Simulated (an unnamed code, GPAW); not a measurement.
## Geometry or basis: what sets the conductance of butane-1,4-diamine between two Ag chains

Wanted: T(E) of butane-1,4-diamine between two Ag chains at a relaxed geometry in two programs, beside the unrelaxed structure.

Main program and level: GPAW 26.7.0 and the unnamed code; unnamed-code plane waves; relaxation of the junction with the lead ends held; PAW set soft_1, in the first sound run; inputs show where later runs differ.

## Step 1: The structure

The cell holds 32 atoms: 14 Ag, 2 N, 12 H and 4 C. Its edges and angles: a = 9.275 Å, b = 9.000 Å, c = 44.520 Å, α = 90.0°, β = 90.0°, γ = 90.0°. Regions: left lead, 7 atoms (7 Ag); channel, 18 atoms (2 N, 12 H and 4 C); right lead, 7 atoms (7 Ag). Vacuum lies along a and b. The structure is stacked along c, and the current runs across the ab planes.

## Step 2: Relaxation

Transmission follows bond lengths closely, so the atoms between the held lead ends are relaxed first, from a slightly shaken start that lets symmetry break.

Input file input.yaml:

```yaml
crystal:
  lattice:
    - [9.2748233239, 0.0, 0.0]
    - [0.0, 9.0, 0.0]
    - [0.0, 0.0, 44.5197469151]
  atoms:
    - { symbol: Ag, position: [0.5, 0.5, 0.0298743837] }
    - { symbol: Ag, position: [0.5, 0.5, 0.089623151] }
    - { symbol: Ag, position: [0.5, 0.5, 0.1493719183] }
    - { symbol: Ag, position: [0.5, 0.5, 0.2091206857] }
    - { symbol: Ag, position: [0.5, 0.5, 0.268869453] }
    - { symbol: Ag, position: [0.5029406874, 0.5025046555, 0.3286010111] }
    - { symbol: Ag, position: [0.5021105706, 0.4978301544, 0.387134169] }
    - { symbol: "N", position: [0.4214725151, 0.5015898053, 0.4307819812] }
    - { symbol: H, position: [0.3469857942, 0.5883529768, 0.4342367867] }
    - { symbol: H, position: [0.3547032868, 0.4106094846, 0.4337151319] }
    - { symbol: H, position: [0.5913206595, 0.5972986572, 0.4545874687] }
    - { symbol: H, position: [0.5876542911, 0.3979423158, 0.4553291485] }
    - { symbol: C, position: [0.5195678809, 0.5003963862, 0.4562267896] }
    - { symbol: C, position: [0.4434436297, 0.49882391, 0.487591983] }
    - { symbol: H, position: [0.3794774529, 0.5998976379, 0.4886955238] }
    - { symbol: H, position: [0.3845800468, 0.4047155731, 0.4897045327] }
    - { symbol: H, position: [0.6226942178, 0.4011060723, 0.5113416222] }
    - { symbol: H, position: [0.6188383896, 0.5955059659, 0.5112004166] }
    - { symbol: C, position: [0.5626266521, 0.5014155606, 0.5121526319] }
    - { symbol: C, position: [0.4754589574, 0.5032669036, 0.5428215117] }
    - { symbol: H, position: [0.4090758328, 0.4085119434, 0.5455761542] }
    - { symbol: H, position: [0.409038177, 0.5954311086, 0.5464272683] }
    - { symbol: H, position: [0.6538538391, 0.4073346931, 0.5650393339] }
    - { symbol: H, position: [0.6491973701, 0.5950063169, 0.5663008231] }
    - { symbol: "N", position: [0.5800288206, 0.5011182007, 0.568343428] }
    - { symbol: Ag, position: [0.4999005808, 0.5005518094, 0.6116340124] }
    - { symbol: Ag, position: [0.4983700109, 0.4977884688, 0.6704592764] }
    - { symbol: Ag, position: [0.5, 0.5, 0.731130547] }
    - { symbol: Ag, position: [0.5, 0.5, 0.7908793143] }
    - { symbol: Ag, position: [0.5, 0.5, 0.8506280817] }
    - { symbol: Ag, position: [0.5, 0.5, 0.910376849] }
    - { symbol: Ag, position: [0.5, 0.5, 0.9701256163] }
kpoints:
  mp_grid: { grid: [1, 1, 2] }
hamiltonian:
  xc: pbe
  pseudopotentials: { kind: paw, paw: { folder: soft_1 } }
scf:
  occupations: { method: fermi_dirac, width: 0.1 }
relax:
  f_tol: 0.03
  max_steps: 80
  constraints: [{ sites: [0, 1, 2, 3, 4, 27, 28, 29, 30, 31] }]
```

Command:

```console
$ dft run input.yaml --threads 4 --pin off --max-ram 8192MiB --backend cpu --events-out ev --progress --plain --runs-dir out
```

Numbers of over 12 decimals in the logs are rounded to 6 here.

What it wrote:

```text
Engine: dft, aarch64-unknown-linux-gnu
Pseudopotentials: kind: paw
Pseudopotential: Ag, paw, valence charge 19, recommended cutoff 420 eV (normal), soft_1/Ag.paw
Pseudopotential: N, paw, valence charge 5, recommended cutoff 420 eV (normal), soft_1/N.paw
Pseudopotential: H, paw, valence charge 1, recommended cutoff 420 eV (normal), soft_1/H.paw
Pseudopotential: C, paw, valence charge 4, recommended cutoff 420 eV (normal), soft_1/C.paw
Functional definition: PBE
  parameter kappa = 0.804
  parameter beta = 0.066725
  exchange = pbe_x(kappa = kappa, mu = beta*pi^2/3)
  correlation = pbe_c(beta = beta)
Crystal: 32 atoms, lattice volume = 3716.215 Å³
Basis set: ecut = 420 eV, 72661 PW (Γ), exchange–correlation on 128×128×600 points (8 copies of the dense FFT grid, shifted against one another)
Bands: 184, of which v1, the nominal top of the filled ones, is band 152 counted from 1 (151 counted from 0)
Symmetry: 1 space group operations
Space group: P1 (ITA 1), of the structure as read, at distance tolerance 1.5e-4 Å
k-points: 2
Non-local potential: Ag, projectors of the file, l = 0: 3, l = 1: 2, l = 2: 2, l = 3: 1
Non-local potential: N, projectors of the file, l = 0: 2, l = 1: 2, l = 2: 1
Non-local potential: H, projectors of the file, l = 0: 2, l = 1: 1
Non-local potential: C, projectors of the file, l = 0: 2, l = 1: 2, l = 2: 1
PAW form: soft (Blöchl's): semilocal exchange-correlation on the pseudo side does not see the compensation charge
PAW one-centre angular grid: Ag, 590 points (default); XC on 64 Gauss nodes
PAW one-centre angular grid: N, 110 points (default); XC on 64 Gauss nodes
PAW one-centre angular grid: H, 110 points (default); XC on 64 Gauss nodes
PAW one-centre angular grid: C, 110 points (default); XC on 64 Gauss nodes
Initial density: superposition of atomic densities (neutral atoms: chi_scale 0, normalization atom)
Initial wavefunctions: pseudopotential atomic-orbital guess
Functional: x = pbe(κ = 0.804, μ = 0.219515), c = pbe(β = 0.066725)
SCF iter   1: F=—  HF=-108223.926488 eV  |F-HF|=—  |Δ(HF+E_count)|=         —  Δρ=2.63e-2  dr2=2.98e1  ethr=3.10e-3  ⟨swp⟩=9.5  Hψ=1716  notcnv=0  defer=1
preconditioner: auto → LDOS  [insulator: Δε(μ)=0.379 eV  Ē_g=7.181 eV  σ=0.100 eV  W_gap=0.74  n_scr=372 (ndim 8)  ℏωp=8.3 eV  f_vac=0.764  D(μ)=4.62/eV (n_scr^D=6)  ε∞_Penn≈2.3  β→1.0]
SCF iter   2: F=—  HF=-108224.918040 eV  |F-HF|=—  |Δ(HF+E_count)|=   9.92e-1  Δρ=2.80e-2  dr2=3.81e1  ethr=3.10e-3  ⟨swp⟩=7.0  Hψ=1338  notcnv=0  defer=39
SCF iter   3: F=—  HF=-108213.989781 eV  |F-HF|=—  |Δ(HF+E_count)|=    1.09e1  Δρ=2.86e-3  dr2=4.81e-1  ethr=3.10e-3  ⟨swp⟩=6.0  Hψ=1146  notcnv=0  defer=23
SCF iter   4: F=—  HF=-108213.861113 eV  |F-HF|=—  |Δ(HF+E_count)|=   1.29e-1  Δρ=1.08e-3  dr2=5.81e-2  ethr=1.58e-4  ⟨swp⟩=3.5  Hψ=860  notcnv=0  defer=29
SCF iter   5: F=—  HF=-108213.850068 eV  |F-HF|=—  |Δ(HF+E_count)|=   1.10e-2  Δρ=3.98e-4  dr2=9.38e-3  ethr=1.91e-5  ⟨swp⟩=3.5  Hψ=762  notcnv=0  defer=23
SCF iter   6: F=—  HF=-108213.848851 eV  |F-HF|=—  |Δ(HF+E_count)|=   1.22e-3  Δρ=1.12e-4  dr2=7.50e-4  ethr=3.08e-6  ⟨swp⟩=2.0  Hψ=545  notcnv=0  defer=23
SCF iter   7: F=—  HF=-108213.848956 eV  |F-HF|=—  |Δ(HF+E_count)|=   1.05e-4  Δρ=5.50e-5  dr2=1.54e-4  ethr=2.47e-7  ⟨swp⟩=2.0  Hψ=569  notcnv=0  defer=23
SCF iter   8: F=-108213.848999 eV  HF=-108213.848998 eV  |F-HF|=1.04e-6  |Δ(HF+E_count)|=   4.22e-5  Δρ=1.29e-5  dr2=9.70e-6  ethr=7.40e-9  ⟨swp⟩=3.0  Hψ=1453  notcnv=0
SCF 1 converged in 8 iterations: F = -108213.848999 eV  dr2 = 9.70e-6
  greatest PAW one-centre occupation: 1.001 electrons in one spin orbital (limit 2), on the Ag atom at site 25 (counted from 0), in its partial waves of l = 0
relax step   1: F+E_penalty+E_count = -108213.84899891 eV  Δ(F+E_penalty+E_count) = +0.000e0 eV  max|allowed force component| = 5.757e0 eV/Å  Δτ_max = 0.0000 Å  (8 SCF iters, dr2 threshold 2.25e-5 eV, accepted)
Initial density: handed on by an earlier stage of this run
Initial wavefunctions: those handed on with the density
iter 1 solved again at ethr=1.61e-4 eV; its pass at ethr=3.10e-3 eV (dr2=4.89e-1 eV) is discarded
SCF iter   1: F=—  HF=-108214.932095 eV  |F-HF|=—  |Δ(HF+E_count)|=         —  Δρ=5.20e-3  dr2=4.92e-1  ethr=1.61e-4  ⟨swp⟩=1.0  Hψ=1599  notcnv=0  defer=27
preconditioner: auto → LDOS  [insulator: Δε(μ)=0.345 eV  Ē_g=6.877 eV  σ=0.100 eV  W_gap=0.70  n_scr=372 (ndim 8)  ℏωp=8.4 eV  f_vac=0.782  D(μ)=5.17/eV (n_scr^D=6)  ε∞_Penn≈2.5  β→1.0]
SCF iter   2: F=—  HF=-108214.902837 eV  |F-HF|=—  |Δ(HF+E_count)|=   2.93e-2  Δρ=1.93e-3  dr2=1.78e-1  ethr=1.61e-4  ⟨swp⟩=3.0  Hψ=682  notcnv=0  defer=27
SCF iter   3: F=—  HF=-108214.853407 eV  |F-HF|=—  |Δ(HF+E_count)|=   4.94e-2  Δρ=8.73e-4  dr2=3.71e-2  ethr=5.87e-5  ⟨swp⟩=3.0  Hψ=707  notcnv=0  defer=27
SCF iter   4: F=—  HF=-108214.842892 eV  |F-HF|=—  |Δ(HF+E_count)|=   1.05e-2  Δρ=1.48e-4  dr2=6.63e-4  ethr=1.22e-5  ⟨swp⟩=3.0  Hψ=552  notcnv=0  defer=27
SCF iter   5: F=—  HF=-108214.842817 eV  |F-HF|=—  |Δ(HF+E_count)|=   7.59e-5  Δρ=5.96e-5  dr2=1.12e-4  ethr=2.18e-7  ⟨swp⟩=3.0  Hψ=634  notcnv=0  defer=27
SCF iter   6: F=-108214.842801 eV  HF=-108214.842803 eV  |F-HF|=1.36e-6  |Δ(HF+E_count)|=   1.39e-5  Δρ=1.24e-5  dr2=6.53e-6  ethr=3.29e-8  ⟨swp⟩=3.0  Hψ=1267  notcnv=0
SCF 2 converged in 6 iterations: F = -108214.842801 eV  dr2 = 6.53e-6
relax step   2: F+E_penalty+E_count = -108214.84280131 eV  Δ(F+E_penalty+E_count) = -9.938e-1 eV  max|allowed force component| = 1.587e0 eV/Å  Δτ_max = 0.1921 Å  (6 SCF iters, dr2 threshold 1.00e-4 eV, accepted)
SCF iter   1: F=—  HF=-108215.241552 eV  |F-HF|=—  |Δ(HF+E_count)|=         —  Δρ=5.51e-3  dr2=5.21e-1  ethr=1.99e-3  ⟨swp⟩=4.5  Hψ=1082  notcnv=0  defer=24
preconditioner: auto → LDOS  [insulator: Δε(μ)=0.350 eV  Ē_g=6.877 eV  σ=0.100 eV  W_gap=0.70  n_scr=372 (ndim 8)  ℏωp=8.4 eV  f_vac=0.781  D(μ)=5.11/eV (n_scr^D=6)  ε∞_Penn≈2.5  β→1.0]
SCF iter   2: F=—  HF=-108215.219951 eV  |F-HF|=—  |Δ(HF+E_count)|=   2.16e-2  Δρ=2.02e-3  dr2=2.03e-1  ethr=1.71e-4  ⟨swp⟩=3.0  Hψ=918  notcnv=0  defer=28
SCF iter   3: F=—  HF=-108215.154063 eV  |F-HF|=—  |Δ(HF+E_count)|=   6.59e-2  Δρ=7.44e-4  dr2=2.70e-2  ethr=6.68e-5  ⟨swp⟩=3.0  Hψ=592  notcnv=0  defer=28
SCF iter   4: F=—  HF=-108215.146864 eV  |F-HF|=—  |Δ(HF+E_count)|=   7.20e-3  Δρ=1.77e-4  dr2=1.09e-3  ethr=8.87e-6  ⟨swp⟩=3.0  Hψ=660  notcnv=0  defer=28
SCF iter   5: F=—  HF=-108215.146681 eV  |F-HF|=—  |Δ(HF+E_count)|=   1.83e-4  Δρ=5.94e-5  dr2=1.21e-4  ethr=3.59e-7  ⟨swp⟩=3.0  Hψ=638  notcnv=0  defer=28
SCF iter   6: F=-108215.146680 eV  HF=-108215.146675 eV  |F-HF|=4.98e-6  |Δ(HF+E_count)|=   6.31e-6  Δρ=1.31e-5  dr2=4.82e-6  ethr=3.29e-8  ⟨swp⟩=3.0  Hψ=1349  notcnv=0
SCF 3 converged in 6 iterations: F = -108215.146680 eV  dr2 = 4.82e-6
  greatest PAW one-centre occupation: 1.001 electrons in one spin orbital (limit 2), on the Ag atom at site 26 (counted from 0), in its partial waves of l = 0
relax step   3: F+E_penalty+E_count = -108215.14667966 eV  Δ(F+E_penalty+E_count) = -3.039e-1 eV  max|allowed force component| = 3.030e-1 eV/Å  Δτ_max = 0.1903 Å  (6 SCF iters, dr2 threshold 1.00e-4 eV, accepted)
[... from here on, the SCF cycles and remarks between the steps are left out ...]
relax step   4: F+E_penalty+E_count = -108215.24870525 eV  Δ(F+E_penalty+E_count) = -1.020e-1 eV  max|allowed force component| = 1.594e-1 eV/Å  Δτ_max = 0.1927 Å  (6 SCF iters, dr2 threshold 5.74e-6 eV, accepted)
relax step   5: F+E_penalty+E_count = -108215.30659406 eV  Δ(F+E_penalty+E_count) = -5.789e-2 eV  max|allowed force component| = 7.141e-2 eV/Å  Δτ_max = 0.1950 Å  (6 SCF iters, dr2 threshold 1.59e-6 eV, accepted)
relax step   6: F+E_penalty+E_count = -108215.32704825 eV  Δ(F+E_penalty+E_count) = -2.045e-2 eV  max|allowed force component| = 2.193e-1 eV/Å  Δτ_max = 0.2000 Å  (7 SCF iters, dr2 threshold 1.02e-6 eV, accepted)
relax step   7: F+E_penalty+E_count = -108215.33913087 eV  Δ(F+E_penalty+E_count) = -1.208e-2 eV  max|allowed force component| = 7.921e-2 eV/Å  Δτ_max = 0.0883 Å  (6 SCF iters, dr2 threshold 9.65e-6 eV, accepted)
relax step   8: F+E_penalty+E_count = -108215.34850281 eV  Δ(F+E_penalty+E_count) = -9.372e-3 eV  max|allowed force component| = 1.435e-1 eV/Å  Δτ_max = 0.1594 Å  (8 SCF iters, accepted)
relax step   9: F+E_penalty+E_count = -108215.35299445 eV  Δ(F+E_penalty+E_count) = -4.492e-3 eV  max|allowed force component| = 1.292e-1 eV/Å  Δτ_max = 0.1539 Å  (7 SCF iters, dr2 threshold 2.69e-6 eV, accepted)
relax step  10: F+E_penalty+E_count = -108215.35422702 eV  Δ(F+E_penalty+E_count) = -1.233e-3 eV  max|allowed force component| = 7.141e-2 eV/Å  Δτ_max = 0.0210 Å  (4 SCF iters, dr2 threshold 1.35e-5 eV, accepted)
relax step  11: F+E_penalty+E_count = -108215.35470127 eV  Δ(F+E_penalty+E_count) = -4.742e-4 eV  max|allowed force component| = 1.333e-2 eV/Å  Δτ_max = 0.0345 Å  (6 SCF iters, dr2 threshold 1.56e-6 eV, accepted)
iter 1 solved again at ethr=1.18e-10 eV; its pass at ethr=3.10e-3 eV (dr2=3.57e-7 eV) is discarded
SCF iter   1: F=—  HF=-108215.354617 eV  |F-HF|=—  |Δ(HF+E_count)|=         —  Δρ=3.32e-6  dr2=3.57e-7  ethr=1.18e-10  ⟨swp⟩=1.5  Hψ=865  notcnv=0  defer=23
preconditioner: auto → LDOS  [insulator: Δε(μ)=0.373 eV  Ē_g=6.869 eV  σ=0.100 eV  W_gap=0.73  n_scr=372 (ndim 8)  ℏωp=8.4 eV  f_vac=0.780  D(μ)=4.68/eV (n_scr^D=6)  ε∞_Penn≈2.5  β→1.0]
SCF iter   2: F=—  HF=-108215.354702 eV  |F-HF|=—  |Δ(HF+E_count)|=   8.50e-5  Δρ=4.35e-6  dr2=6.94e-7  ethr=1.17e-10  ⟨swp⟩=3.0  Hψ=671  notcnv=0  defer=23
SCF iter   3: F=-108215.354701 eV  HF=-108215.354701 eV  |F-HF|=3.01e-8  |Δ(HF+E_count)|=   1.70e-7  Δρ=9.82e-7  dr2=3.67e-8  ethr=3.29e-11  ⟨swp⟩=3.0  Hψ=1501  notcnv=0
SCF 12 converged in 3 iterations: F = -108215.354701 eV  dr2 = 3.67e-8
relax step  12: F+E_penalty+E_count = -108215.35470141 eV  Δ(F+E_penalty+E_count) = -1.468e-7 eV  max|allowed force component| = 1.312e-2 eV/Å  Δτ_max = 0.0000 Å  (3 SCF iters, accepted)
SCF converged after 3 iterations
Free energy (F): -108215.354701 eV
Harris-Foulkes:  -108215.354701 eV  (|F-HF|=3.01e-8)
Internal energy: -108215.189650 eV  (E = F + TS)
E sigma→0 (E₀):  -108215.272176 eV
Entropy (-TS):   -0.165051 eV (-5.158 meV/atom)
Fermi energy:    -2.682578 eV
--- Per-component energies (eV) ---
  E_band       = -8707.137444
  E_kinetic    = 7348.846845
  E_local      = -101960.069768  (includes V_loc(G=0)·N_el)
  E_nonlocal   = 634.144787
  E_hartree    = 47863.731494
  E_xc         = -2610.768080
  E_vxc        = -3294.472276  (∫ρ·V_xc dr)
  E_paw        = -56083.560603  (= ΣΔE_a)
  E_vpaw       = -7163.066035  (= ΣTr[D̂ρ^β])
  E_aug_tail   = -0.005740  (compensation charges beyond the density's cutoff)
  E_ewald      = -3407.508587
  E_smearing   = -0.165051  (= −TS)
  E_closure    = 0.000000  (closes the sum)
  Σ components = -108215.354701   (vs F -108215.354701, Δ=0.00e0)
--- Forces (eV/Å), atoms counted from 1 ---
  atom   1  Ag     0.00004076     0.00000399    -0.05740265
  atom   2  Ag    -0.00101597    -0.00005835     0.06985741
  atom   3  Ag    -0.00360103    -0.00024808    -0.09519105
  atom   4  Ag     0.04105966     0.00244402     0.16753116
  atom   5  Ag    -0.03495581    -0.00160262     0.04007249
  atom   6  Ag    -0.00176428    -0.00046214     0.00448470
  atom   7  Ag     0.00406829    -0.00034474    -0.00381371
  atom   8  N     -0.00471156    -0.00088486     0.01093311
  atom   9  H     -0.00106512     0.00166711    -0.00246773
  atom  10  H     -0.00111412    -0.00119523    -0.00248795
  atom  11  H      0.00156697     0.00031225     0.00095425
  atom  12  H      0.00260297    -0.00078727     0.00098787
  atom  13  C      0.00274824     0.00097520    -0.00346360
  atom  14  C     -0.00738814    -0.00306093    -0.00160240
  atom  15  H      0.00036142    -0.00137591     0.00179126
  atom  16  H      0.00182518     0.00333624     0.00156764
  atom  17  H     -0.00146229     0.00210634    -0.00152417
  atom  18  H     -0.00238047    -0.00340083    -0.00120503
  atom  19  C      0.00889786     0.00215238    -0.00111772
  atom  20  C     -0.00349662    -0.00058594     0.00388233
  atom  21  H     -0.00094664     0.00090294    -0.00092729
  atom  22  H     -0.00070672    -0.00162090     0.00005211
  atom  23  H      0.00272175    -0.00567671     0.00307864
  atom  24  H      0.00170780     0.00308365     0.00360675
  atom  25  N     -0.00041764     0.00384983    -0.01312457
  atom  26  Ag    -0.00203181     0.00046902     0.00329214
  atom  27  Ag     0.00001182     0.00036168    -0.00417959
  atom  28  Ag     0.03592508     0.00171842    -0.03892419
  atom  29  Ag    -0.04104190    -0.00236447    -0.16738084
  atom  30  Ag     0.00358016     0.00023040     0.09517039
  atom  31  Ag     0.00101665     0.00005703    -0.06984670
  atom  32  Ag    -0.00003998    -0.00000340     0.05739983
  max |Σ_I F_I| component: 5.50e-6 eV/Å
--- Relaxed structure (12 steps of the walk, 12 accepted, 0 SCFs on fresh bases) ---
  F+E_penalty+E_count = -108215.35470141 eV   max|allowed force component| = 1.312e-2 eV/Å
  atoms:
    - { symbol: Ag, position: [0.5, 0.5, 0.029874] }
    - { symbol: Ag, position: [0.5, 0.5, 0.089623151] }
    - { symbol: Ag, position: [0.5, 0.5, 0.1493719183] }
    - { symbol: Ag, position: [0.5, 0.5, 0.2091206857] }
    - { symbol: Ag, position: [0.5, 0.5, 0.268869453] }
    - { symbol: Ag, position: [0.623735, 0.508190, 0.324159] }
    - { symbol: Ag, position: [0.533230, 0.504187, 0.379787] }
    - { symbol: N, position: [0.437450, 0.501158, 0.429271] }
    - { symbol: H, position: [0.369785, 0.590949, 0.429598] }
    - { symbol: H, position: [0.372335, 0.409374, 0.429391] }
    - { symbol: H, position: [0.600201, 0.600577, 0.454779] }
    - { symbol: H, position: [0.602554, 0.404882, 0.454608] }
    - { symbol: C, position: [0.530771, 0.501792, 0.456216] }
    - { symbol: C, position: [0.450195, 0.500125, 0.486345] }
    - { symbol: H, position: [0.377843, 0.597272, 0.487430] }
    - { symbol: H, position: [0.380168, 0.401132, 0.487257] }
    - { symbol: H, position: [0.623457, 0.403679, 0.512615] }
    - { symbol: H, position: [0.621085, 0.599817, 0.512795] }
    - { symbol: C, position: [0.551076, 0.500808, 0.513703] }
    - { symbol: C, position: [0.470470, 0.499086, 0.543826] }
    - { symbol: H, position: [0.401074, 0.400268, 0.545256] }
    - { symbol: H, position: [0.398643, 0.595975, 0.545432] }
    - { symbol: H, position: [0.631523, 0.410023, 0.570438] }
    - { symbol: H, position: [0.628797, 0.591570, 0.570667] }
    - { symbol: N, position: [0.563769, 0.499726, 0.570776] }
    - { symbol: Ag, position: [0.467546, 0.496435, 0.620212] }
    - { symbol: Ag, position: [0.376703, 0.492237, 0.675807] }
    - { symbol: Ag, position: [0.5, 0.5, 0.731130547] }
    - { symbol: Ag, position: [0.5, 0.5, 0.790879] }
    - { symbol: Ag, position: [0.5, 0.5, 0.850628] }
    - { symbol: Ag, position: [0.5, 0.5, 0.910376849] }
    - { symbol: Ag, position: [0.5, 0.5, 0.9701256163] }
```

Run time: 4.2 min. Hardware: 4 threads of Arm Neoverse V1, shared host; peak memory 5.8 GiB; 17 min of CPU time.

Step by step:

```
step  energy less that of the first step (eV)  largest force component (eV/Å)
   1                                   0.0000                          5.7566
   2                                  -0.9938                          1.5875
   3                                  -1.2977                          0.3030
   4                                  -1.3997                          0.1594
   5                                  -1.4576                          0.0714
   6                                  -1.4780                          0.2193
   7                                  -1.4901                          0.0792
   8                                  -1.4995                          0.1435
   9                                  -1.5040                          0.1292
  10                                  -1.5052                          0.0714
  11                                  -1.5057                          0.0133
  12                                  -1.5057                          0.0131
```

The atoms that moved most (Å):

```
atom      dx      dy      dz  length
Ag27  -1.128  -0.050   0.238   1.154
 Ag6   1.120   0.051  -0.198   1.139
Ag26  -0.300  -0.037   0.382   0.487
 Ag7   0.289   0.057  -0.327   0.440
 H23  -0.207   0.024   0.240   0.318
  H9   0.211   0.023  -0.207   0.296
 H24  -0.189  -0.031   0.194   0.273
 H10   0.164  -0.011  -0.193   0.253
```

Numbers from this step:

```
free energy         : -108215.3547 eV
smearing term TS    : 0.1651 eV
symmetry operations : 1
```

The relaxation lowered the energy of the cell by 1.51 eV.

(Continued in part 2 of 4.)

[Logs are printed without paths, hosts, clocks, repeated set-up lines and the standing remarks that a program may print on its own settings, such as how far it seeks lower states.]

[Hosts, paths, dates, database ids (printed as entryN), source tags and the programs' standing remarks are cut or masked in the printed files.]
